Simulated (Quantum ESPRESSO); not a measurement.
Computed results, one entry a study.

```
Si7Ge (Ge on 12 % of the Si sites, one arrangement): unfolded bands
1.0
     0.00000    5.45938    5.45938
     5.45938    0.00000    5.45938
     5.45938    5.45938    0.00000
Si Ge
14 2
Direct
  0.99997 0.00009 0.00009
  0.99997 0.00009 0.49984
  0.99997 0.49984 0.00009
  0.00380 0.49873 0.49873
  0.49879 0.00383 0.49869
  0.49879 0.49869 0.00383
  0.49879 0.49869 0.49869
  0.12120 0.12627 0.12627
  0.12503 0.12516 0.62491
  0.12503 0.62491 0.12516
  0.12503 0.62491 0.62491
  0.62621 0.12631 0.12631
  0.62621 0.12631 0.62117
  0.62621 0.62117 0.12631
  0.49992 0.00003 0.00003
  0.62508 0.62497 0.62497
# method: DFT, LDA, plane waves, ultrasoft GBRV pseudopotentials, scalar-relativistic
# program: Quantum ESPRESSO 7.5
# settings of one run: cutoff 544.2 eV, 4×4×4 k-mesh, fd occupations, smearing width 0.02 eV, gbrv-lda-1.5, 60 bands, photon energies (21.2, 100, 1486.7, 2150, 8047.8) eV, gaussian fwhm 0.15 eV, lorentzian fwhm at zero 0.1 eV, lorentzian slope 0.05 eV per eV, sample temperature 77 K, light unpolarised, analyser angle 90 deg from the beam (unpolarised) or the polarisation (linear), emission gaussian fwhm 0.3 eV, DOS method Gaussian
# cost: 4 runs, 4.4 min in all on 8 MPI ranks of Arm Neoverse V1, shared host (the runs of this entry)
# notes: The structure was built from a prototype and need not be the compound’s stable phase. Semilocal Kohn–Sham gaps are too small.
# least gap of the main run, on its meshes and path: 0.41 eV
# valence top among the solved points: 0.00 eV, weight 0.98 at (0.00, 0.00, 0.00) of the small cell's zone
# conduction bottom among the solved points: 0.41 eV, weight 0.29 at (0.50, 0.00, 0.50) of the small cell's zone
# weight of the stored levels near the edges (6 eV each way at most) held by levels of under half a state: 12 %, in 3.0 levels a point
```

[Logs are printed without paths, hosts, clocks, repeated set-up lines and the standing remarks that a program may print on its own settings, such as how far it seeks lower states.]

[Hosts, paths, dates, database ids (printed as entryN), source tags and the programs' standing remarks are cut or masked in the printed files.]

[Maps of the electrostatic potential energy from the unnamed code leave out the sawtooth potential of an applied field or a dipole correction, so their vacuum need not be flat; work functions include it.]
